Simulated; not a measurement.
## K2CoI6 (started from the K2PtCl6 type) (Fm-3m): how robust is the cRPA U?

What does U in K2CoI6 (started from the K2PtCl6 type) (Fm-3m) depend on besides the window?

Program: an electronic-structure code. Level of theory: constrained RPA on PBE, plane waves, PAW. Results are calculated unless marked as measured.

Report form: the programs' logs are mostly left out.

The structure was built from a prototype and need not be the compound's stable phase.

In doubt: RPA on norm-conserving files with a d shell is listed as unsure (step 7), so the values of those runs are not to be relied on.

## (1) The structure

The structure is cubic, space group Fm-3m (No. 225). The conventional cell has a = 11.130 Å, b = 11.130 Å, c = 11.130 Å, α = 90.00°, β = 90.00°, γ = 90.00°. Nearest to K lie 12 I at 3.94 Å. Nearest to Co lie 6 I at 2.61 Å. Nearest to I lie 1 Co at 2.61 Å and 4 K at 3.94 Å. Farther neighbours and most contacts between anions are not listed.

As a file:

```cif
data_structure
_symmetry_space_group_name_H-M 'Fm-3m'
_symmetry_Int_Tables_number 225
_cell_length_a 11.1302
_cell_length_b 11.1302
_cell_length_c 11.1302
_cell_angle_alpha 90.000
_cell_angle_beta 90.000
_cell_angle_gamma 90.000
_cell_volume 1378.83
loop_
_atom_site_label
_atom_site_type_symbol
_atom_site_symmetry_multiplicity
_atom_site_Wyckoff_symbol
_atom_site_fract_x
_atom_site_fract_y
_atom_site_fract_z
_atom_site_occupancy
K1 K 8 c 0.25000 0.75000 0.75000 1
Co1 Co 4 a 0.00000 0.00000 0.00000 1
I1 I 24 e 0.50000 0.00000 0.73492 1
```

The structure was relaxed with PBE. The structure type comes from a generator and need not be one that this composition takes. The structure was generated from a model, not taken from a measurement. The runs that relaxed it are not among those shown. The program's search for lower electronic states was switched off, so nothing shows that the state found is the lowest. Spin-orbit coupling is left out unless a step names it. The default PAW set here is soft_2. Its files were made with PBE.

## (2) Base: Co t2g + anion p, bands v21 to v1, 2×2×2 mesh, medium accuracy

Constrained RPA screens the interaction with every transition except those inside the target bands, which a later many-body model would treat itself.

input.yaml

```yaml
crystal:
  lattice:
    - [0.0, 5.56510646, 5.56510646]
    - [5.56510646, 0.0, 5.56510646]
    - [5.56510646, 5.56510646, 0.0]
  atoms:
    - { symbol: K, position: [0.25, 0.25, 0.25] }
    - { symbol: K, position: [0.75, 0.75, 0.75] }
    - { symbol: Co, position: [0.0, 0.0, 0.0] }
    - { symbol: I, position: [0.2349200274, 0.2349200274, 0.7650799726] }
    - { symbol: I, position: [0.7650799726, 0.7650799726, 0.2349200274] }
    - { symbol: I, position: [0.2349200274, 0.7650799726, 0.2349200274] }
    - { symbol: I, position: [0.7650799726, 0.2349200274, 0.7650799726] }
    - { symbol: I, position: [0.7650799726, 0.2349200274, 0.2349200274] }
    - { symbol: I, position: [0.2349200274, 0.7650799726, 0.7650799726] }
kpoints:
  mp_grid: { grid: [4, 4, 4] }
hamiltonian:
  xc: pbe
scf:
  occupations: { method: gaussian, width: 0.08 }
  n_extra_bands: 19
  max_iter: 150
  lower_state_search: "off"
output:
  crpa:
    kmesh: [2, 2, 2]
    target_bands: [v21, v1]
    projections:
      - { species: Co, l: d, shell: 3, orbitals: [dxz, dyz, dxy] }
      - { species: I, l: p, shell: 5 }
  local_orbitals:
    kmesh: [4, 4, 4]
    orbitals:
      - { species: Co, l: d, shell: 3, orbitals: [dxz, dyz, dxy] }
      - { species: I, l: p, shell: 5 }
    window: { bands: [v21, v1] }
    seedname: lo
```

On the command line:

```console
dft run input.yaml --threads 4 --pin off --max-ram 14745MiB --backend cpu --events-out ev --progress --plain --runs-dir out
```

It took 7.5 min on 4 threads of Arm Neoverse V2, shared host; peak memory 2.6 GiB; 29 min of CPU time.

Numbers from this step:

| Quantity | Value |
| --- | --- |
| U | 3.589 eV |
| U prime (inter-orbital) | 2.300 eV |
| J | 0.6216 eV |
| bare V | 23.34 eV |
| bare J | 0.8564 eV |
| stated bound on U | 0.005683 eV |
| U over bare V | 0.1538 |
| electrons in the window | 41 |
| head of the constrained inverse dielectric matrix | 0.1746 |
| least eigenvalue of the projection's overlap | 0.4259 |
| target functions | 21 |
| bands in the sums | 138 |
| r.m.s. miss of the model bands | 0.001324 eV |
| width of the target bands | 4.754 eV |
| weight of the projected orbitals in the window | 0.9645 |

On the Co t2g shell, screening brings the on-site interaction from 23.3 eV down to U = 3.59 eV.

## (3) Changed: smooth pair densities

Edit input.yaml of step 2 so:

```diff
@@ -31,8 +31,2 @@
       - { species: I, l: p, shell: 5 }
-  local_orbitals:
-    kmesh: [4, 4, 4]
-    orbitals:
-      - { species: Co, l: d, shell: 3, orbitals: [dxz, dyz, dxy] }
-      - { species: I, l: p, shell: 5 }
-    window: { bands: [v21, v1] }
-    seedname: lo
+    pair_densities: pseudo
```

The job ended after 7 min (4 threads; peak memory 2.5 GiB; 27 min of CPU time).

Numbers from this step:

| Quantity | Value |
| --- | --- |
| U | 3.656 eV |
| U prime (inter-orbital) | 2.289 eV |
| J | 0.6558 eV |
| bare V | 23.34 eV |
| bare J | 0.8564 eV |
| stated bound on U | 0.002981 eV |
| U over bare V | 0.1566 |
| electrons in the window | 41 |
| head of the constrained inverse dielectric matrix | 0.1746 |
| least eigenvalue of the projection's overlap | 0.4259 |
| target functions | 21 |
| bands in the sums | 138 |
| width of the target bands | 4.754 eV |
| weight of the projected orbitals in the window | 0.9645 |

On the Co t2g shell, screening brings the on-site interaction from 23.3 eV down to U = 3.66 eV.

## (4) Changed: accuracy high

Edit input.yaml of step 3 so:

```diff
@@ -31,2 +31,2 @@
       - { species: I, l: p, shell: 5 }
-    pair_densities: pseudo
+    accuracy: high
```

Wall time 12 min (4 threads); peak memory 2.8 GiB; 46 min of CPU time.

This step gave:

```yaml
u: 3.590 eV
u_prime_inter_orbital: 2.300 eV
j: 0.6217 eV
bare_v: 23.34 eV
bare_j: 0.8564 eV
stated_bound_on_u: 4.27e-4 eV
u_over_bare_v: 0.1538
electrons_in_the_window: 41
head_of_the_constrained_inverse_dielectric_matrix: 0.1746
least_eigenvalue_of_the_projection_s_overlap: 0.4259
target_functions: 21
bands_in_the_sums: 138
width_of_the_target_bands: 4.754 eV
weight_of_the_projected_orbitals_in_the_window: 0.9645
```

On the Co t2g shell, screening brings the on-site interaction from 23.3 eV down to U = 3.59 eV.

## (5) Changed: sums without a band count

Edit input.yaml of step 4 so:

```diff
@@ -31,2 +31,2 @@
       - { species: I, l: p, shell: 5 }
-    accuracy: high
+    accuracy: sum_over_states
```

The job ended after 0.05 s (4 threads; peak memory 0.082 GiB).

The program refused the input before any cycle.

The program's message: “Error: 2 input errors — fix all and re-run”

The fault put into this input: sums without a band count.

## (6) Changed: volume +6 %

The cell differs from the one that the last finished run ended in (a 7.870 → 8.025 Å, b 7.870 → 8.025 Å, c 7.870 → 8.025 Å).

Edit input.yaml of step 5 so:

```diff
@@ -2,5 +2,5 @@
   lattice:
-    - [0.0, 5.56510646, 5.56510646]
-    - [5.56510646, 0.0, 5.56510646]
-    - [5.56510646, 5.56510646, 0.0]
+    - [0.0, 5.6742539048, 5.6742539048]
+    - [5.6742539048, 0.0, 5.6742539048]
+    - [5.6742539048, 5.6742539048, 0.0]
   atoms:
@@ -31,2 +31,8 @@
       - { species: I, l: p, shell: 5 }
-    accuracy: sum_over_states
+  local_orbitals:
+    kmesh: [4, 4, 4]
+    orbitals:
+      - { species: Co, l: d, shell: 3, orbitals: [dxz, dyz, dxy] }
+      - { species: I, l: p, shell: 5 }
+    window: { bands: [v21, v1] }
+    seedname: lo
```

Wall time 7.8 min (4 threads); peak memory 2.7 GiB.

Numbers from this step:

* U: 3.590 eV
* U prime (inter-orbital): 2.285 eV
* J: 0.6283 eV
* bare V: 23.52 eV
* bare J: 0.8657 eV
* stated bound on U: 0.005957 eV
* U over bare V: 0.1526
* electrons in the window: 41.00
* head of the constrained inverse dielectric matrix: 0.1783
* least eigenvalue of the projection's overlap: 0.4306
* target functions: 21
* bands in the sums: 138
* r.m.s. miss of the model bands: 0.001110 eV
* width of the target bands: 4.436 eV
* weight of the projected orbitals in the window: 0.9659

On the Co t2g shell, screening brings the on-site interaction from 23.5 eV down to U = 3.59 eV.

## (7) Changed: potentials

This step: constrained RPA on PBE, plane waves, norm-conserving pseudopotentials.

Edit input.yaml of step 6 so:

```diff
@@ -2,5 +2,5 @@
   lattice:
-    - [0.0, 5.6742539048, 5.6742539048]
-    - [5.6742539048, 0.0, 5.6742539048]
-    - [5.6742539048, 5.6742539048, 0.0]
+    - [0.0, 5.56510646, 5.56510646]
+    - [5.56510646, 0.0, 5.56510646]
+    - [5.56510646, 5.56510646, 0.0]
   atoms:
@@ -19,2 +19,3 @@
   xc: pbe
+  pseudopotentials: { kind: nc }
 scf:
@@ -31,8 +32 @@
       - { species: I, l: p, shell: 5 }
-  local_orbitals:
-    kmesh: [4, 4, 4]
-    orbitals:
-      - { species: Co, l: d, shell: 3, orbitals: [dxz, dyz, dxy] }
-      - { species: I, l: p, shell: 5 }
-    window: { bands: [v21, v1] }
-    seedname: lo
```

The job ended after 17 min (4 threads; peak memory 9 GiB).

Numbers from this step:

```yaml
u: 3.512 eV
u_prime_inter_orbital: 2.228 eV
j: 0.6159 eV
bare_v: 23.34 eV
bare_j: 0.8555 eV
stated_bound_on_u: 0.005456 eV
u_over_bare_v: 0.1505
electrons_in_the_window: 41.00
head_of_the_constrained_inverse_dielectric_matrix: 0.1621
least_eigenvalue_of_the_projection_s_overlap: 0.4265
target_functions: 21
bands_in_the_sums: 78
width_of_the_target_bands: 4.764 eV
weight_of_the_projected_orbitals_in_the_window: 0.9644
```

On the Co t2g shell, screening brings the on-site interaction from 23.3 eV down to U = 3.51 eV.

## (8) Side by side

Times are wall times on 4 threads of Arm Neoverse V2, shared host, good to a factor of about two.

| run | bare V (eV) | U (eV) | J (eV) | bound on U (eV) | width (eV) | time |
| --- | --- | --- | --- | --- | --- | --- |
| target window | 23.34 | 3.589 | 0.622 | 0.0057 | 4.75 | 7.5 min |
| smooth pair densities | 23.34 | 3.656 | 0.656 | 0.0030 | 4.75 | 7 min |
| accuracy high | 23.34 | 3.590 | 0.622 | 0.0004 | 4.75 | 12 min |
| volume +6 % | 23.52 | 3.590 | 0.628 | 0.0060 | 4.44 | 7.8 min |
| potentials | 23.34 | 3.512 | 0.616 | 0.0055 | 4.76 | 17 min |

## (9) Summary of results

| Item | Value |
| --- | --- |
| target window | U 3.59 eV, J 0.62 eV |
| smooth pair densities | U 3.66 eV, J 0.66 eV |
| accuracy high | U 3.59 eV, J 0.62 eV |
| volume +6 % | U 3.59 eV, J 0.63 eV |
| potentials | U 3.51 eV, J 0.62 eV |

In words: Smooth pair densities moves U by +0.07 eV. Accuracy high moves U by +0.001 eV (within the solver's bounds, for the mean over orbitals). Volume +6 % moves U by +0.001 eV (within the solver's bounds, for the mean over orbitals). Potentials moves U by −0.08 eV at 2.3 times the time. The printed bound covers the solver alone, not the mesh, and no denser mesh than the base was run. The parent state is non-magnetic and the interaction static (zero frequency); U depends on the window and the orbitals, so it belongs to this model alone. A window that holds the anion p bands defines a model with explicit ligands; its U belongs to that model and is not the U of DFT+U. Coarse meshes can leave U off its limit, most where the target bands are metallic.

[Paths, hosts, dates, memory and timing lines, banners, echoed tables and standing remarks are left out of the program output.]

[Logs are printed without paths, hosts, clocks, repeated set-up lines and the standing remarks that a program may print on its own settings, such as how far it seeks lower states.]

[Runs of the session that timed out or met a known fault of the program may be left out.]

[Hosts, paths, dates, database ids (printed as entryN), source tags and the programs' standing remarks are cut or masked in the printed files.]
